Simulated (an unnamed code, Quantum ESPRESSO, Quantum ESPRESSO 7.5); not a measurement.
## 2H-MoOS, 1 layer: biaxial strain by an ASE script

Wanted: deformation of the bands of 2H-MoOS, 1 layer, driven from Python.

Program: Quantum ESPRESSO 7.5. Level of theory: plane-wave DFT, PBE, GBRV ultrasoft pseudopotentials (geometry by the unnamed code with PAW datasets; geometry under PBE). Results are calculated unless marked as measured.

## Step 1: The structure

The cell holds 3 atoms: 1 S, 1 Mo and 1 O. Cell: a = 3.004 Å, b = 3.004 Å, c = 17.862 Å, α = 90.0°, β = 90.0°, γ = 120.0°. It derives from MoOS. Vacuum lies along c.

Structure file:

```cif
data_structure
_symmetry_space_group_name_H-M 'P 1'
_symmetry_Int_Tables_number 1
_cell_length_a 3.0039
_cell_length_b 3.0039
_cell_length_c 17.8618
_cell_angle_alpha 90.000
_cell_angle_beta 90.000
_cell_angle_gamma 120.000
_cell_volume 139.58
loop_
_atom_site_label
_atom_site_type_symbol
_atom_site_fract_x
_atom_site_fract_y
_atom_site_fract_z
_atom_site_occupancy
S1 S 0.33333 0.66667 0.41989 1
Mo2 Mo 0.00000 0.00000 0.51725 1
O3 O 0.33333 0.66667 0.58011 1
```

This sheet is a model structure: its symmetry is held, and its stability is not tested here.

## Step 2: Relaxation with the unnamed code

A relaxation in the unnamed code fixes the structure of this slab for the runs on it.

The input, input.yaml:

```yaml
crystal:
  lattice:
    - [3.003852, 0.0, 0.0]
    - [-1.501926, 2.6014121412, 0.0]
    - [0.0, 0.0, 17.8618158924]
  atoms:
    - { symbol: S, position: [0.3333333333, 0.6666666667, 0.419890119] }
    - { symbol: Mo, position: [0.0, 0.0, 0.5172503484] }
    - { symbol: O, position: [0.3333333333, 0.6666666667, 0.580109881] }
kpoints:
  mp_grid: { grid: [12, 12, 1] }
hamiltonian:
  xc: pbe
scf:
  occupations: { method: fermi_dirac, width: 0.05 }
  convergence: { dr2_threshold: 1.0e-08 }
efield:
  axis: 3
  dipole_correction: true
  ramp_position: 0.97
  ramp_width: 0.04
relax:
  f_tol: 0.01
  cell: { fix: [c, alpha, beta] }
output:
  write_potential: true
  write_density: true
  volumetric_format: npy
```

Run with:

```console
$ dft run input.yaml --threads 2 --pin off --max-ram 4096MiB --backend cpu --events-out ev --progress --plain --runs-dir out
```

Numbers of over 12 decimals in the logs are rounded to 6 here.

What it wrote:

```text
Warning: relax.cell: scf.convergence.dr2_threshold = 1e-8 eV is looser than the 3e-10 eV advised for a relaxation that steers and ends on the stress (1e-10 eV for each atom of the cell: 3). What an SCF threshold leaves in a stress goes as its square root, and in the free energy as the threshold itself, and one threshold admits the most on a small cell: [figures from the program's tests cut] Set scf.convergence.dr2_threshold to 3e-10 eV or tighter. The threshold is an SCF's pass mark: one that does not reach it within its budget of iterations ends unconverged, or closes short of it on a stop that the run arms, and scf.convergence.dr2_threshold's page says what that costs each kind of run
Engine: dft, aarch64-unknown-linux-gnu
Pseudopotentials: kind: paw
Pseudopotential: S, paw, valence charge 6, recommended cutoff 420 eV (normal), S.paw
Pseudopotential: Mo, paw, valence charge 14, recommended cutoff 420 eV (normal), Mo.paw
Pseudopotential: O, paw, valence charge 6, recommended cutoff 420 eV (normal), O.paw
Functional definition: PBE
  parameter kappa = 0.804
  parameter beta = 0.066725
  exchange = pbe_x(kappa = kappa, mu = beta*pi^2/3)
  correlation = pbe_c(beta = beta)
Crystal: 3 atoms, lattice volume = 139.577 Å³
Basis set: ecut = 420 eV, 2639 PW (Γ), exchange–correlation on 48×48×240 points (8 copies of the dense FFT grid, shifted against one another)
Bands: 17, of which v1, the nominal top of the filled ones, is band 13 counted from 1 (12 counted from 0)
Symmetry: 6 space group operations
Space group: P3m1 (ITA 156), of the structure as read, at distance tolerance 5.2e-5 Å
k-points: 19 of 144 (time reversal used)
Non-local potential: S, projectors of the file, l = 0: 2, l = 1: 2, l = 2: 2
Non-local potential: Mo, projectors of the file, l = 0: 3, l = 1: 2, l = 2: 2, l = 3: 1
Non-local potential: O, projectors of the file, l = 0: 2, l = 1: 2, l = 2: 1
PAW form: soft (Blöchl's): semilocal exchange-correlation on the pseudo side does not see the compensation charge
PAW one-centre angular grid: S, 110 points (default); XC on 64 Gauss nodes
PAW one-centre angular grid: Mo, 590 points (default); XC on 64 Gauss nodes
PAW one-centre angular grid: O, 110 points (default); XC on 64 Gauss nodes
Initial density: superposition of atomic densities (neutral atoms: chi_scale 0, normalization atom), corrected by the library's trained network
Initial wavefunctions: pseudopotential atomic-orbital guess
Functional: x = pbe(κ = 0.804, μ = 0.219515), c = pbe(β = 0.066725)
SCF iter   1: F=—  HF=-6426.845715 eV  |F-HF|=—  |Δ(HF+E_count)|=         —  Δρ=5.54e-3  dr2=3.33e-2  ethr=1.77e-3  p=-0.040 e·Å  D=-5.17e-2 V/Å  ΔV_dip=0.92 eV  dr2_dipole=1.52e-3  V_vac-E_F(+/−)=5.92/5.00 eV  ⟨swp⟩=9.6  Hψ=2376  notcnv=0
efield: sawtooth ramp at fractional position 0.9700 (set: `efield.ramp_position`, or a place that a band, a saddle search or an elastic batch's reference lends), width 0.0400; the density the first Hamiltonian is built on has a dipole p = -0.040 e·Å; the dipole correction subtracts the counter field D = -5.17e-2 V/Å, which shifts the + side's vacuum level by +0.92 eV against the − side's; the planar-averaged density in the ramp window peaks in size at 4.1e-5 e/Å³
preconditioner: auto → none  [insulator: Δε(μ)=1.005 eV  Ē_g=9.052 eV  σ=0.050 eV  W_gap=1.00  n_scr=10 (ndim 8)  ℏωp=13.3 eV  f_vac=0.665  D(μ)=0.00/eV (n_scr^D=0)  ε∞_Penn≈3.2]
SCF iter   2: F=—  HF=-6426.847805 eV  |F-HF|=—  |Δ(HF+E_count)|=   2.09e-3  Δρ=4.01e-3  dr2=4.45e-2  ethr=1.28e-4  p=-0.064 e·Å  D=-8.30e-2 V/Å  ΔV_dip=1.48 eV  dr2_dipole=1.56e-3  V_vac-E_F(+/−)=5.86/4.37 eV  ⟨swp⟩=3.0  Hψ=794  notcnv=0
SCF iter   3: F=—  HF=-6426.857776 eV  |F-HF|=—  |Δ(HF+E_count)|=   9.97e-3  Δρ=4.52e-3  dr2=1.40e-1  ethr=1.28e-4  p=-0.049 e·Å  D=-6.35e-2 V/Å  ΔV_dip=1.13 eV  dr2_dipole=2.68e-2  V_vac-E_F(+/−)=5.92/4.79 eV  ⟨swp⟩=2.9  Hψ=573  notcnv=0  recentre
SCF iter   4: F=—  HF=-6426.845598 eV  |F-HF|=—  |Δ(HF+E_count)|=   1.22e-2  Δρ=2.39e-3  dr2=2.21e-2  ethr=1.28e-4  p=-0.071 e·Å  D=-9.14e-2 V/Å  ΔV_dip=1.63 eV  dr2_dipole=3.58e-3  V_vac-E_F(+/−)=5.99/4.36 eV  ⟨swp⟩=3.1  Hψ=587  notcnv=0
SCF iter   5: F=—  HF=-6426.844593 eV  |F-HF|=—  |Δ(HF+E_count)|=   1.01e-3  Δρ=9.38e-4  dr2=5.11e-4  ethr=8.50e-5  p=-0.068 e·Å  D=-8.84e-2 V/Å  ΔV_dip=1.58 eV  dr2_dipole=1.80e-5  V_vac-E_F(+/−)=5.96/4.38 eV  ⟨swp⟩=1.5  Hψ=441  notcnv=0
SCF iter   6: F=—  HF=-6426.844901 eV  |F-HF|=—  |Δ(HF+E_count)|=   3.08e-4  Δρ=2.49e-4  dr2=4.94e-5  ethr=1.96e-6  p=-0.071 e·Å  D=-9.22e-2 V/Å  ΔV_dip=1.65 eV  dr2_dipole=4.68e-6  V_vac-E_F(+/−)=5.98/4.34 eV  ⟨swp⟩=2.8  Hψ=573  notcnv=0
SCF iter   7: F=—  HF=-6426.844937 eV  |F-HF|=—  |Δ(HF+E_count)|=   3.56e-5  Δρ=5.39e-5  dr2=1.73e-5  ethr=1.90e-7  p=-0.072 e·Å  D=-9.37e-2 V/Å  ΔV_dip=1.67 eV  dr2_dipole=6.07e-6  V_vac-E_F(+/−)=5.99/4.31 eV  ⟨swp⟩=2.2  Hψ=552  notcnv=0
SCF iter   8: F=—  HF=-6426.844935 eV  |F-HF|=—  |Δ(HF+E_count)|=   2.24e-6  Δρ=2.76e-5  dr2=2.30e-6  ethr=6.67e-8  p=-0.072 e·Å  D=-9.33e-2 V/Å  ΔV_dip=1.67 eV  dr2_dipole=7.96e-7  V_vac-E_F(+/−)=5.98/4.32 eV  ⟨swp⟩=1.9  Hψ=380  notcnv=0
SCF iter   9: F=—  HF=-6426.844963 eV  |F-HF|=—  |Δ(HF+E_count)|=   2.83e-5  Δρ=5.13e-6  dr2=5.55e-8  ethr=8.86e-9  p=-0.072 e·Å  D=-9.30e-2 V/Å  ΔV_dip=1.66 eV  dr2_dipole=1.86e-8  V_vac-E_F(+/−)=5.98/4.32 eV  ⟨swp⟩=2.3  Hψ=494  notcnv=0
SCF iter  10: F=-6426.844963 eV  HF=-6426.844963 eV  |F-HF|=4.60e-10  |Δ(HF+E_count)|=   2.71e-9  Δρ=1.38e-6  dr2=2.25e-9  ethr=3.85e-11  p=-0.072 e·Å  D=-9.29e-2 V/Å  ΔV_dip=1.66 eV  dr2_dipole=2.65e-11  V_vac-E_F(+/−)=5.98/4.32 eV  ⟨swp⟩=8.6  Hψ=2620  notcnv=0
SCF 1 converged in 10 iterations: F = -6426.844963 eV  dr2 = 2.25e-9
  greatest PAW one-centre occupation: 0.998 electrons in one spin orbital (limit 2), on the Mo atom at site 1 (counted from 0), in its partial waves of l = 0
relax step   1: F+E_penalty+E_count = -6426.84496294 eV  Δ(F+E_penalty+E_count) = +0.000e0 eV  max|allowed force component| = 2.048e0 eV/Å  Δτ_max = 0.0000 Å  P = -1.678 GPa  Ω = 139.577 Å³  fix = [c, alpha, beta]  reactions: c -3.278 GPa  (10 SCF iters, accepted)
Crystal: 3 atoms, lattice volume = 140.391 Å³
Basis set: ecut = 420 eV, 2651 PW (Γ), exchange–correlation on 48×48×240 points (8 copies of the dense FFT grid, shifted against one another)
Initial density: handed on by an earlier stage of this run
Initial wavefunctions: those handed on with the density
iter 1 solved again at ethr=8.68e-5 eV; its pass at ethr=3.10e-3 eV (dr2=2.26e-2 eV) is discarded
[...]
SCF 3 converged in 9 iterations: F = -6426.953173 eV  dr2 = 1.71e-9
relax step   3: F+E_penalty+E_count = -6426.95317295 eV  Δ(F+E_penalty+E_count) = -1.743e-2 eV  max|allowed force component| = 1.437e-1 eV/Å  Δτ_max = 0.0401 Å  P = +0.008 GPa  Ω = 138.493 Å³  energy of the carried Pulay correction = +6.242e-4 eV  fix = [c, alpha, beta]  reactions: c -0.395 GPa  (9 SCF iters, accepted)
[...]
relax step   4: F+E_penalty+E_count = -6426.95418013 eV  Δ(F+E_penalty+E_count) = -1.007e-3 eV  max|allowed force component| = 3.452e-2 eV/Å  Δτ_max = 0.0089 Å  P = -0.050 GPa  Ω = 139.339 Å³  energy of the carried Pulay correction = +1.366e-4 eV  fix = [c, alpha, beta]  reactions: c -0.035 GPa  (8 SCF iters, accepted)
[...]
relax step   5: F+E_penalty+E_count = -6426.95430010 eV  Δ(F+E_penalty+E_count) = -1.200e-4 eV  max|allowed force component| = 1.241e-2 eV/Å  Δτ_max = 0.0005 Å  P = +0.027 GPa  Ω = 139.180 Å³  energy of the carried Pulay correction = +2.282e-4 eV  fix = [c, alpha, beta]  reactions: c +0.018 GPa  (7 SCF iters, accepted)
[...]
relax step   6: F+E_penalty+E_count = -6426.95427909 eV  Δ(F+E_penalty+E_count) = +2.102e-5 eV  max|allowed force component| = 1.652e-3 eV/Å  Δτ_max = 0.0002 Å  P = -0.000 GPa  Ω = 139.229 Å³  energy of the carried Pulay correction = +1.995e-4 eV  fix = [c, alpha, beta]  reactions: c -0.003 GPa  (6 SCF iters, accepted)
Initial wavefunctions: pseudopotential atomic-orbital guess (no wavefunctions were taken with the density)
iter 1 solved again at ethr=7.97e-7 eV; its pass at ethr=3.10e-3 eV (dr2=2.07e-4 eV) is discarded
SCF iter   1: F=—  HF=-6426.953994 eV  |F-HF|=—  |Δ(HF+E_count)|=         —  Δρ=1.07e-5  dr2=2.98e-8  ethr=7.97e-7  p=-0.076 e·Å  D=-9.88e-2 V/Å  ΔV_dip=1.76 eV  dr2_dipole=1.52e-10  V_vac-E_F(+/−)=6.15/4.38 eV  ⟨swp⟩=4.1  Hψ=3457  notcnv=0
efield: sawtooth ramp at fractional position 0.9700 (set: `efield.ramp_position`, or a place that a band, a saddle search or an elastic batch's reference lends), width 0.0400; the density the first Hamiltonian is built on has a dipole p = -0.076 e·Å; the dipole correction subtracts the counter field D = -9.88e-2 V/Å, which shifts the + side's vacuum level by +1.76 eV against the − side's; the planar-averaged density in the ramp window peaks in size at 2.3e-6 e/Å³
eigensolver tolerance schedule: the retry pair's looser diagonalisation over-reported the residual by 6940.95 of it (diagonalisation noise at an unbounded share of the residual, at the tolerance the schedule requests for it); recorded, not acted on — ethr = c·dr2/N_el stays at c = 1.0e-1
preconditioner: auto → none  [insulator: Δε(μ)=1.087 eV  Ē_g=9.250 eV  σ=0.050 eV  W_gap=1.00  n_scr=10 (ndim 8)  ℏωp=13.4 eV  f_vac=0.670  D(μ)=0.00/eV (n_scr^D=0)  ε∞_Penn≈3.1]
SCF iter   2: F=—  HF=-6426.954047 eV  |F-HF|=—  |Δ(HF+E_count)|=   5.31e-5  Δρ=7.08e-6  dr2=8.45e-8  ethr=1.15e-10  p=-0.076 e·Å  D=-9.88e-2 V/Å  ΔV_dip=1.76 eV  dr2_dipole=1.18e-8  V_vac-E_F(+/−)=6.15/4.38 eV  ⟨swp⟩=4.2  Hψ=931  notcnv=0
SCF iter   3: F=—  HF=-6426.954047 eV  |F-HF|=—  |Δ(HF+E_count)|=   1.53e-8  Δρ=6.22e-6  dr2=1.85e-7  ethr=1.15e-10  p=-0.076 e·Å  D=-9.88e-2 V/Å  ΔV_dip=1.77 eV  dr2_dipole=4.48e-8  V_vac-E_F(+/−)=6.15/4.38 eV  ⟨swp⟩=2.5  Hψ=504  notcnv=0  recentre
SCF iter   4: F=—  HF=-6426.954047 eV  |F-HF|=—  |Δ(HF+E_count)|=   1.68e-8  Δρ=3.04e-6  dr2=1.79e-8  ethr=1.15e-10  p=-0.076 e·Å  D=-9.88e-2 V/Å  ΔV_dip=1.76 eV  dr2_dipole=2.39e-9  V_vac-E_F(+/−)=6.15/4.38 eV  ⟨swp⟩=2.4  Hψ=496  notcnv=0
SCF iter   5: F=-6426.954047 eV  HF=-6426.954047 eV  |F-HF|=1.05e-9  |Δ(HF+E_count)|=  9.92e-10  Δρ=1.16e-6  dr2=1.70e-9  ethr=3.85e-11  p=-0.076 e·Å  D=-9.88e-2 V/Å  ΔV_dip=1.77 eV  dr2_dipole=5.86e-11  V_vac-E_F(+/−)=6.15/4.38 eV  ⟨swp⟩=10.2  Hψ=2600  notcnv=0
SCF 7 converged in 5 iterations: F = -6426.954047 eV  dr2 = 1.70e-9
relax step   7: F+E_penalty+E_count = -6426.95404748 eV  Δ(F+E_penalty+E_count) = +2.316e-4 eV  max|allowed force component| = 1.617e-3 eV/Å  Δτ_max = 0.0000 Å  P = -0.003 GPa  Ω = 139.229 Å³  fix = [c, alpha, beta]  reactions: c +0.000 GPa  stress off target by 4.07e-3 GPa on what of the cell is left free  SCF on the basis re-selected at this cell (its energy is not comparable with the rows above)  (5 SCF iters)
basis re-selected at this cell: Δ(F+E_penalty+E_count) = +2.316e-4 eV, ΔP = -0.002 GPa vs the last step (what re-selecting the basis moved, of the pressure what is left beyond the Pulay correction that the steps carried, after the strain that the cell walked since its last selection, with what the two solves' SCF thresholds leave and, on support functions, any second-order correction that the steps lacked; it is no m [...]
WARN: The output density's exchange-correlation potential varies sharply where the density is thin. Do not read a vacuum level from v_tot or v_xc, or from such a field of the output density. On a cell that repeats whose density bears no net charge and no dipole along the vacuum's axis use v_es (v_loc + v_h of the components); under efield.dipole_correction with no amplitude use v_es + v_field, which holds any externa [...]
SCF converged after 5 iterations
Free energy (F): -6426.954047 eV
Harris-Foulkes:  -6426.954047 eV  (|F-HF|=1.05e-9)
Internal energy: -6426.954047 eV  (E = F + TS)
E sigma→0 (E₀):  -6426.954047 eV
Entropy (-TS):   -0.000001 eV (-0.000 meV/atom)
Fermi energy:    0.153056 eV
Dipole field:    D = -0.098802 V/Å  (p = -0.076021 e·Å, saw-weighted, corrected)
Work function:   Φ+ = 6.1463 eV   Φ− = 4.3815 eV
Levels:          The Fermi level and band energies are counted from a zero that moves with the ramp; work functions are not
--- Per-component energies (eV) ---
  E_band       = -469.542455
  E_kinetic    = 722.100053
  E_local      = -16112.705955  (includes V_loc(G=0)·N_el)
  E_nonlocal   = 217.784407
  E_hartree    = 7648.064836
  E_xc         = -354.472562
  E_vxc        = -410.735974  (∫ρ·V_xc dr)
  E_paw        = -3958.429046  (= ΣΔE_a)
  E_vpaw       = -182.976457  (= ΣTr[D̂ρ^β])
  E_aug_tail   = 0.002452  (compensation charges beyond the density's cutoff)
  E_efield     = 0.003756  (sawtooth field / dipole correction)
  E_vefield    = 0.856700  (∫n·V_field dr)
  E_ewald      = 5410.698014
  E_smearing   = -0.000001  (= −TS)
  E_closure    = -0.000000  (closes the sum)
  Σ components = -6426.954047   (vs F -6426.954047, Δ=0.00e0)
--- Forces (eV/Å), atoms counted from 1 ---
  atom   1  S      0.00000000    -0.00000000     0.00046357
  atom   2  Mo     0.00000000    -0.00000000    -0.00162247
  atom   3  O      0.00000000    -0.00000000     0.00114109
  max |Σ_I F_I| component: 1.78e-5 eV/Å
--- Stress (GPa, compression-positive) ---
       -0.004069      -0.000000       0.000000
       -0.000000      -0.004069      -0.000000
       -0.000000      -0.000000       0.000349
  P = ⅓ Tr σ = -0.0026 GPa (-0.026 kbar)
--- Band table (eV; the first three rows and the last of 19) ---
  k-point 0: bands = [... 9 lower, -3.6157, -2.5896, -2.5896, -0.3803, 1.6600, 1.6600, 2.2496, 2.2496]
  k-point 1: bands = [... 9 lower, -3.6546, -2.7288, -2.6937, -0.5067, 1.6048, 1.7055, 2.0226, 2.3063]
  k-point 2: bands = [... 9 lower, -4.0069, -2.9195, -2.8826, -0.9282, 1.4093, 1.6595, 1.9236, 2.6042]
  k-point 18: bands = [... 9 lower, -5.1385, -4.1861, -3.3989, -1.4205, 0.7064, 2.3926, 2.8995, 3.5927]
--- Relaxed structure (6 steps of the walk, 6 accepted, 1 SCFs on fresh bases) ---
  F+E_penalty+E_count = -6426.95404748 eV   max|allowed force component| = 1.617e-3 eV/Å   (the final SCF, on the basis selected at the relaxed cell)
  cell:  # Å, volume = 139.2294 Å³
    - [3.000112, 0, 0]
    - [-1.500056, 2.598173, 0]
    - [0, 0, 17.8618158924]
  atoms:
    - { symbol: S, position: [0.333333, 0.666667, 0.423526] }
    - { symbol: Mo, position: [-2.4951840063467378e-18, -3.700743415524895e-17, 0.514710] }
    - { symbol: O, position: [0.333333, 0.666667, 0.579014] }
```

Run time: 13 s. Hardware: 2 threads of Arm Neoverse V2, shared host; peak memory 0.38 GiB.

Relaxation path:

```tsv
step	energy less that of the first step (eV)	largest force component (eV/Å)	pressure (GPa)	volume (Å³)
1	0.0000	2.0482	-1.68	139.58
2	-0.0908	0.7869	0.63	140.39
3	-0.1082	0.1437	0.01	138.49
4	-0.1092	0.0345	-0.05	139.34
5	-0.1093	0.0124	0.03	139.18
6	-0.1093	0.0017	0.00	139.23
7*	-0.1091	0.0016	0.00	139.23
```

Relaxation steps marked * repeat the geometry before them on a plane-wave basis chosen anew for their cell, so energy and pressure can jump there.

```tsv
cell as run	before	after	change
a (Å)	3.004	3.000	-0.1 %
b (Å)	3.004	3.000	-0.1 %
```

The atoms that moved most (Å, along periodic axes as changes of fractional coordinates times the final cell, across vacuum about the mean position):

```tsv
atom	dx	dy	dz	length
S1	0.000	0.000	0.065	0.065
Mo2	0.000	0.000	-0.045	0.045
O3	0.000	0.000	-0.020	0.020
```

Final coordinates:

```
S Mo O
1.0
     3.00011    0.00000    0.00000
    -1.50006    2.59817    0.00000
     0.00000    0.00000   17.86182
S Mo O
1 1 1
Cartesian
  0.0000 1.7321 7.5649
  0.0000 0.0000 9.1937
  0.0000 1.7321 10.3422
```

Numbers from this step:

- free energy: -6426.9540 eV
- Fermi energy: 0.1531 eV
- gap by band count: 1.087 eV
- symmetry operations: 6
- dipole along the normal: -0.07602 e·Å
- vacuum level at the upper face over a Fermi level inside the gap: 6.146 eV
- vacuum level at the lower face over a Fermi level inside the gap: 4.381 eV

[end of part 1 of 2]

[Logs are printed without paths, hosts, clocks, repeated set-up lines and the standing remarks that a program may print on its own settings, such as how far it seeks lower states.]

[Hosts, paths, dates, database ids (printed as entryN), source tags and the programs' standing remarks are cut or masked in the printed files.]

[Maps of the electrostatic potential energy from the unnamed code leave out the sawtooth potential of an applied field or a dipole correction, so their vacuum need not be flat; planar profiles and work functions include it.]
